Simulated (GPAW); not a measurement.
## MgI2 (1T monolayer): G0W0 on several meshes in GPAW

Aim: the GW shift of MgI2 (1T monolayer) against the k mesh.

Program: GPAW 26.7.0. Level of theory: LDA and many-body steps on it, plane waves. Results are calculated unless marked as measured.

### 1. The starting structure

The cell holds 3 atoms: 1 Mg and 2 I. Its edges and angles: a = 4.070 Å, b = 4.070 Å, c = 14.300 Å, α = 90.0°, β = 90.0°, γ = 120.0°. Vacuum lies along c.

Structure file:

```xyz
3
Lattice="4.0697 0.0000 0.0000 -2.0349 3.5245 0.0000 0.0000 0.0000 14.3000" Properties=species:S:1:pos:R:3
Mg    0.0000    0.0000    7.1500
I     0.0000    2.3496    8.8037
I     2.0349    1.1748    5.4963
```

The structure was relaxed with LDA. The runs that relaxed it are not among those shown. Spin-orbit coupling is left out unless a step names it.

### 2. Empty states on the mesh, 6×6×1 mesh, 343 bands

This step: GPAW 26.7.0; DFT, LDA, plane waves, PAW.

The sums over transitions need many empty states on a uniform mesh; this step solves for them.

The input, run.py:

```python
import json
import numpy as np
from gpaw.mpi import world
from gpaw import GPAW

calc = GPAW('gs.gpw').fixed_density(kpts={'size': (6, 6, 1), 'gamma': True},
    parallel={'domain': 1, 'band': 1},
    txt='nscf.txt')
calc.diagonalize_full_hamiltonian(nbands=343)
calc.write('full.gpw', mode='all')
res = {}
kpts = calc.get_ibz_k_points()
res['kpts'] = kpts
res['eigenvalues'] = [calc.get_eigenvalues(kpt=k) for k in range(len(kpts))]
res['n_electrons'] = calc.get_number_of_electrons()

if world.rank == 0:
    with open('result.json', 'w') as f:
        json.dump(res, f, default=lambda x: x.tolist())
```

Run with:

```bash
$ mpirun -n 7 gpaw python run.py
```

Numbers of over 12 decimals in the logs are rounded to 6 here.

What it wrote:

```text
Diagonalizing LCAO Hamiltonian
Converting LCAO to pw mode
convergence criteria:
- Maximum integral of absolute [eigenst]ate change: 4e-08 eV^2 / valence electron
maximum number of iterations: 100

SCF iterations
|iter     |     time |      energy | eigst |  dens |
|iter:   1|  |             | +0.55 |       |
|iter:   2|  |             | +0.08 |       |
|iter:   3|  |             | -0.77 |       |
[...]
|iter:  13|  |             | -7.16 |       |
|iter:  14|  |             | -7.35 |       |
|iter:  15|  |             | -7.52c|       |
SCF steps: 15
  __  _  _
 | _ |_)|_||  |
 |__||  | ||/\| - 26.7.0

Input parameters:
  mode=PW(ecut=450.000000),
  convergence={'density': 1e-06, 'bands': -3},
  gpts=array([20, 20, 70]),
  kpts=MonkhorstPack(size=(6, 6, 1), gamma=True),
  maxiter=100,
  nbands=19,
  occupations=Occupations(name='fermi-dirac', width=0.001, fixmagmom=False),
  parallel={'domain': 1, 'band': 1},
  xc=XC(name='LDA')
Matrix size: 4423x4423
# Writing to full.gpw (mode='all')
  [... matrices ...]

timing:  # [seconds]
  Total: 159.744  # ━━━━━━━━━━━━━━━━━━━━━━━━━━━━━━━━━━━━━━━━━━━━━━━━━━━━━━━━━
```

It took 2.8 min on 7 MPI ranks of Arm Neoverse V1, shared host; peak memory 9.7 GiB.

Numbers from this step:

```yaml
gap: 3.545 eV
k_of_the_valence_top: 0, 0, 0
k_of_the_conduction_bottom: 0.5, 0.5, 0
least_direct_gap: 4.067 eV
k_points_computed: 7
lowest_point_of_the_top_converged_band_above_the_valence_top: 78.8890 eV
```

On this mesh the gap is 3.545 eV.

### 3. 6×6×1

G0W0 replaces the xc potential by the self-energy, built once from these orbitals. Only a window of levels is corrected, while the sums run over the empty bands that the input names.

This step: G0W0 on LDA, plane waves, PAW.

The input, run.py:

```python
import json
import numpy as np
from gpaw.mpi import world
from gpaw.response.g0w0 import G0W0

gw = G0W0('full.gpw',
    filename='gw',
    kpts=[0, 6],
    bands=(10, 14),
    ecut=24,
    nbands=54,
    truncation='2D',
    integrate_gamma='sphere',
    q0_correction=True,
    frequencies={'type': 'nonlinear', 'domega0': 0.15, 'omega2': 15.0},
    eta=0.1,
    nblocksmax=True)
gw.calculate()
res = {mode: {k: v for k, v in r.items() if k != 'sigma_eskwn'}
       for mode, r in gw.all_results.items()}

if world.rank == 0:
    with open('result.json', 'w') as f:
        json.dump(res, f, default=lambda x: x.tolist())
```

Run with:

```bash
$ mpirun -n 8 gpaw python run.py
```

What it wrote:

```text
Using integrator: PointIntegrator
NonLinearFrequencyDescriptor(from 0.000 to 97.423 eV, 177 points)
Nonperiodic BCs:  [False False  True]
Using integrator: PointIntegrator
NonLinearFrequencyDescriptor(from 0.000 to 97.423 eV, 177 points)
Nonperiodic BCs:  [False False  True]
Applying analytical 2D correction to W:
    Evaluating Gamma point contribution to W on a 23x23x1 grid
  ___  _ _ _
 |   || | | |
 | | || | | |
 |__ ||_____|
 |___|

BZ k-points: Symmetries present (total): 12

  [... matrices ...]
36 k-points: 6 x 6 x 1 Monkhorst-Pack grid + [1/12,1/12,0.000000]
7 k-points in the irreducible part of the Brillouin zone
       k-points in crystal coordinates                weights
   0:     0.00000000    0.00000000    0.00000000          1/36
   1:     0.16666667    0.00000000    0.00000000          6/36
   2:     0.33333333   -0.16666667    0.00000000          6/36
   3:     0.33333333    0.00000000    0.00000000          6/36
   4:     0.33333333    0.33333333    0.00000000          2/36
   5:     0.50000000    0.33333333    0.00000000         12/36
   6:     0.50000000    0.50000000    0.00000000          3/36

Distributing spins, k-points and bands (1 x 2 x 4) over 1 process
Number of blocks: 8

Quasi particle states:
k-points (IBZ indices): [0, 6]
Band range: (10, 14)
  [... matrices ...]
Computational parameters:
Plane wave cut-off: 24 eV
Number of bands: 54
Coulomb cutoff: 2D
Broadening: 0.1 eV

fxc modes: GW
Kernel: RPA
Using full-frequency real axis integration
Summing all q:

Calculating screened Coulomb potential
2D Coulomb truncation
NonLinearFrequencyDescriptor(from 0.000 to 97.423 eV, 177 points)
Removing empty qpoint cache files...

Calculating chi0 body with:
    Ground state adapter containing:
    Number of spins: 1
    Number of kpoints: 36
    Number of irreducible kpoints: 7
    Number of completely occupied states: 12
    Number of partially occupied states: 12
    Occupied states memory: 5.126953125 M / cpu

    Linear response parametrization:
    q_c: [1.3877787807814457e-17, 1.3877787807814457e-17, 0.0]
    Number of frequency points: 177
    Planewave cutoff: 24.0
    Number of bands: 54
    Number of planewaves: 65
    Broadening (eta): 0.1
    comm.size: 8
    kncomm.size: 1
    blockcomm.size: 8

    Memory estimate of potentially large arrays:
        chi0_wGG: 1.426363 M / cpu
Integrating chi0 body.

Symmetries of q_c:
    Direct symmetries (Uq -> q): 12
    Indirect symmetries (TUq -> q): 0
In total 12 allowed symmetries.

  [... matrices ...]
7 groups of equivalent kpoints. 80.555556% reduction.

Integral kind: spectral function
Integrating chi0 head and wings.

Symmetries of q_c:
    Direct symmetries (Uq -> q): 12
    Indirect symmetries (TUq -> q): 0
In total 12 allowed symmetries.

  [... matrices ...]
7 groups of equivalent kpoints. 80.555556% reduction.

Integral kind: spectral function wings

Calculating chi0 body with:
    Ground state adapter containing:
    Number of spins: 1
    Number of kpoints: 36
    Number of irreducible kpoints: 7
    Number of completely occupied states: 12
    Number of partially occupied states: 12
[... the further q-points ...]

Results:
f:      Occupation numbers
eps:     KS-eigenvalues [eV]
vxc:     KS vxc [eV]
exx:     Exact exchange [eV]
sigma:   Self-energies [eV]
dsigma:  Self-energy derivatives
Z:       Renormalization factors
qp:      QP-energies [eV]

k-point 0 (0): (0.000, 0.000, 0.000)                GW
band       f     eps     vxc     exx   sigma  dsigma       Z      qp
                                                                   GW
  10   1.000  -2.167 -15.486 -17.881   1.920  -0.232   0.812  -2.552
  11   1.000  -2.167 -15.486 -17.881   1.920  -0.232   0.812  -2.552
  12   0.000   1.900 -10.723  -6.459  -2.217  -0.193   0.838   3.617
  13   0.000   2.666 -10.398  -5.880  -2.429  -0.204   0.831   4.401

k-point 1 (6): (0.500, 0.500, 0.000)                GW
band       f     eps     vxc     exx   sigma  dsigma       Z      qp
                                                                   GW
  10   1.000  -3.004 -14.227 -17.044   2.002  -0.246   0.802  -3.659
  11   1.000  -2.690 -14.874 -17.487   1.988  -0.240   0.806  -3.194
  12   0.000   1.379 -10.614  -6.311  -2.193  -0.206   0.829   3.128
  13   0.000   3.175  -9.911  -5.522  -2.346  -0.201   0.833   4.876
```

It took 50 s on 8 MPI ranks; peak memory 2.3 GiB; 5.2 min of CPU time.

This step gave:

| Property | Result |
| --- | --- |
| G0W0 gap on the points computed | 5.681 eV |
| least direct G0W0 gap on the computed points | 6.169 eV |
| Z at the valence top | 0.8116 |
| Z at the conduction bottom | 0.8292 |
| starting gap on the mesh | 3.545 eV |
| k of the valence top | 0, 0, 0 |
| k of the conduction bottom | 0.5, 0.5, 0 |

The gap on the mesh goes from 3.55 eV to 5.68 eV, a correction of +2.14 eV.

### 4. Empty states on the mesh, 9×9×1 mesh, 64 bands

This step: DFT, LDA, plane waves, PAW.

The input, run.py:

```python
import json
import numpy as np
from gpaw.mpi import world
from gpaw import GPAW

calc = GPAW('gs.gpw').fixed_density(kpts={'size': (9, 9, 1), 'gamma': True},
    nbands=74,
    convergence={'bands': 64},
    txt='nscf.txt')
calc.write('full.gpw', mode='all')
res = {}
kpts = calc.get_ibz_k_points()
res['kpts'] = kpts
res['eigenvalues'] = [calc.get_eigenvalues(kpt=k) for k in range(len(kpts))]
res['n_electrons'] = calc.get_number_of_electrons()

if world.rank == 0:
    with open('result.json', 'w') as f:
        json.dump(res, f, default=lambda x: x.tolist())
```

Run with:

```bash
$ mpirun -n 8 gpaw python run.py
```

What it wrote:

```text
Diagonalizing LCAO Hamiltonian
Converting LCAO to pw mode
convergence criteria:
- Maximum integral of absolute [eigenst]ate change: 4e-08 eV^2 / valence electron
maximum number of iterations: 100

SCF iterations
|iter     |     time |      energy | eigst |  dens |
|iter:   1|  |             | +3.72 |       |
|iter:   2|  |             | +2.34 |       |
|iter:   3|  |             | +1.24 |       |
[...]
|iter:  12|  |             | -6.46 |       |
|iter:  13|  |             | -7.10 |       |
|iter:  14|  |             | -7.47c|       |
SCF steps: 14
  __  _  _
 | _ |_)|_||  |
 |__||  | ||/\| - 26.7.0

Input parameters:
  mode=PW(ecut=450.000000),
  convergence={'bands': 64},
  gpts=array([20, 20, 70]),
  kpts=MonkhorstPack(size=(9, 9, 1), gamma=True),
  maxiter=100,
  nbands=74,
  occupations=Occupations(name='fermi-dirac', width=0.001, fixmagmom=False),
  parallel={},
  xc=XC(name='LDA')
# Writing to full.gpw (mode='all')
  [... matrices ...]

timing:  # [seconds]
  Total: 0.381  # ━━━━━━━━━━━━━━━━━━━━━━━━━━━━━━━━━━━━━━━━━━━━━━━━━━━━━━━━━━━
```

Run time: 61 s. Hardware: 8 MPI ranks; peak memory 1.4 GiB.

Numbers from this step:

```yaml
gap: 3.603 eV
k_of_the_valence_top: 0, 0, 0
k_of_the_conduction_bottom: 0.4444, 0, 0
least_direct_gap: 4.067 eV
k_points_computed: 12
lowest_point_of_the_top_converged_band_above_the_valence_top: 23.98 eV
```

On this mesh the gap is 3.603 eV.

### 5. 9×9×1

This step: G0W0 on LDA, plane waves, PAW.

The input, run.py:

```python
import json
import numpy as np
from gpaw.mpi import world
from gpaw.response.g0w0 import G0W0

gw = G0W0('full.gpw',
    filename='gw',
    kpts=[0, 9],
    bands=(10, 14),
    ecut=24,
    nbands=54,
    truncation='2D',
    integrate_gamma='sphere',
    q0_correction=True,
    frequencies={'type': 'nonlinear', 'domega0': 0.15, 'omega2': 15.0},
    eta=0.1,
    nblocksmax=True)
gw.calculate()
res = {mode: {k: v for k, v in r.items() if k != 'sigma_eskwn'}
       for mode, r in gw.all_results.items()}

if world.rank == 0:
    with open('result.json', 'w') as f:
        json.dump(res, f, default=lambda x: x.tolist())
```

Run with:

```bash
$ mpirun -n 8 gpaw python run.py
```

What it wrote:

```text
Using integrator: PointIntegrator
NonLinearFrequencyDescriptor(from 0.000 to 97.423 eV, 177 points)
Nonperiodic BCs:  [False False  True]
Using integrator: PointIntegrator
NonLinearFrequencyDescriptor(from 0.000 to 97.423 eV, 177 points)
Nonperiodic BCs:  [False False  True]
Applying analytical 2D correction to W:
    Evaluating Gamma point contribution to W on a 15x15x1 grid
  ___  _ _ _
 |   || | | |
 | | || | | |
 |__ ||_____|
 |___|

BZ k-points: Symmetries present (total): 12

  [... matrices ...]
81 k-points: 9 x 9 x 1 Monkhorst-Pack grid
12 k-points in the irreducible part of the Brillouin zone
       k-points in crystal coordinates                weights
   0:     0.00000000    0.00000000    0.00000000          1/81
   1:     0.11111111    0.00000000    0.00000000          6/81
   2:     0.22222222   -0.11111111    0.00000000          6/81
[...]
9:     0.44444444    0.00000000    0.00000000          6/81
          ...
  11:     0.44444444    0.44444444    0.00000000          6/81

Distributing spins, k-points and bands (1 x 2 x 4) over 1 process
Number of blocks: 8

Quasi particle states:
k-points (IBZ indices): [0, 9]
Band range: (10, 14)
  [... matrices ...]
Computational parameters:
Plane wave cut-off: 24 eV
Number of bands: 54
Coulomb cutoff: 2D
Broadening: 0.1 eV

fxc modes: GW
Kernel: RPA
Using full-frequency real axis integration
Summing all q:

Calculating screened Coulomb potential
2D Coulomb truncation
NonLinearFrequencyDescriptor(from 0.000 to 97.423 eV, 177 points)
Removing empty qpoint cache files...

Calculating chi0 body with:
    Ground state adapter containing:
    Number of spins: 1
    Number of kpoints: 81
    Number of irreducible kpoints: 12
    Number of completely occupied states: 12
[...]
q_c: [0.0, 0.0, 0.0]
    Number of frequency points: 177
    Planewave cutoff: 24.0
    Number of bands: 54
    Number of planewaves: 65
    Broadening (eta): 0.1
    comm.size: 8
    kncomm.size: 1
    blockcomm.size: 8

    Memory estimate of potentially large arrays:
        chi0_wGG: 1.426363 M / cpu
Integrating chi0 body.

Symmetries of q_c:
    Direct symmetries (Uq -> q): 12
    Indirect symmetries (TUq -> q): 0
In total 12 allowed symmetries.

  [... matrices ...]
12 groups of equivalent kpoints. 85.185185% reduction.

Integral kind: spectral function
Integrating chi0 head and wings.

Symmetries of q_c:
    Direct symmetries (Uq -> q): 12
    Indirect symmetries (TUq -> q): 0
In total 12 allowed symmetries.

  [... matrices ...]
12 groups of equivalent kpoints. 85.185185% reduction.

Integral kind: spectral function wings

Calculating chi0 body with:
    Ground state adapter containing:
    Number of spins: 1
    Number of kpoints: 81
    Number of irreducible kpoints: 12
    Number of completely occupied states: 12
    Number of partially occupied states: 12
    Occupied states memory: 5.126953125 M / cpu

[... the further q-points ...]

Results:
f:      Occupation numbers
eps:     KS-eigenvalues [eV]
vxc:     KS vxc [eV]
exx:     Exact exchange [eV]
sigma:   Self-energies [eV]
dsigma:  Self-energy derivatives
Z:       Renormalization factors
qp:      QP-energies [eV]

k-point 0 (0): (0.000, 0.000, 0.000)                GW
band       f     eps     vxc     exx   sigma  dsigma       Z      qp
                                                                   GW
  10   1.000  -2.167 -15.486 -17.871   1.908  -0.230   0.813  -2.554
  11   1.000  -2.167 -15.486 -17.871   1.908  -0.230   0.813  -2.554
  12   0.000   1.900 -10.723  -6.471  -2.196  -0.188   0.842   3.630
[...]
k-point 1 (9): (0.444, 0.000, 0.000)                GW
band       f     eps     vxc     exx   sigma  dsigma       Z      qp
                                                                   GW
[...]
12   0.000   1.436 -10.638  -6.324  -2.195  -0.205   0.830   3.196
  13   0.000   3.137  -9.370  -5.094  -2.308  -0.196   0.836   4.783
```

It took 1.8 min on 8 MPI ranks; peak memory 3.1 GiB; 13 min of CPU time.

Numbers from this step:

| Item | Value |
| --- | --- |
| G0W0 gap on the points computed | 5.750 eV |
| least direct G0W0 gap on the computed points | 6.184 eV |
| Z at the valence top | 0.8127 |
| Z at the conduction bottom | 0.8301 |
| starting gap on the mesh | 3.603 eV |
| k of the valence top | 0, 0, 0 |
| k of the conduction bottom | 0.4444, 0, 0 |

Against G0W0 in GPAW (6×6×1 mesh, 54 bands, screening to 24 eV, full frequency, Hilbert transform), the gap moves by +0.069 eV.

### 6. Side by side

Times are wall times on 8 MPI ranks of Arm Neoverse V1, shared host, good to a factor of about two.

```tsv
run	mesh	bands	screening cutoff (eV)	DFT gap (eV)	gap on the mesh (eV)	direct (eV)	time
6×6×1	6×6×1	54	24	3.545	5.681	6.169	50 s
9×9×1	9×9×1	54	24	3.603	5.750	6.184	1.8 min
```

### 7. What came out

| Property | Result |
| --- | --- |
| 6×6×1 | 5.681 eV |
| 9×9×1 | 5.750 eV |
| known limits | not at the basis limit; no spin-orbit coupling |

What this shows: 9×9×1: +0.069 eV against 6×6×1, +0.057 eV of it in the start. Bands and cutoff are finite, so the gap is not at the basis limit. The miss can reach some tenths of an eV and take either sign; the mesh is an error of its own. These stock PAW sets were not made for GW; the filled d or f shell of I lies in the frozen core, which bears on start and correction. In the G0W0 runs levels were corrected at 2 k points alone, so a gap called «on the mesh» is the least over those, and an edge elsewhere would be missed. Mesh or cutoff lie under what a gap needs, so these runs test behaviour and cost; their gaps are not to be quoted. The many-body steps are scalar-relativistic: spin-orbit coupling is not in them.

[Paths, hosts, dates, memory and timing lines, banners, echoed tables and standing remarks are left out of the program output.]

[Logs are printed without paths, hosts, clocks, repeated set-up lines and the standing remarks that a program may print on its own settings, such as how far it seeks lower states.]

[Runs of the session that timed out or met a known fault of the program may be left out.]

[Hosts, paths, dates, database ids (printed as entryN), source tags and the programs' standing remarks are cut or masked in the printed files.]
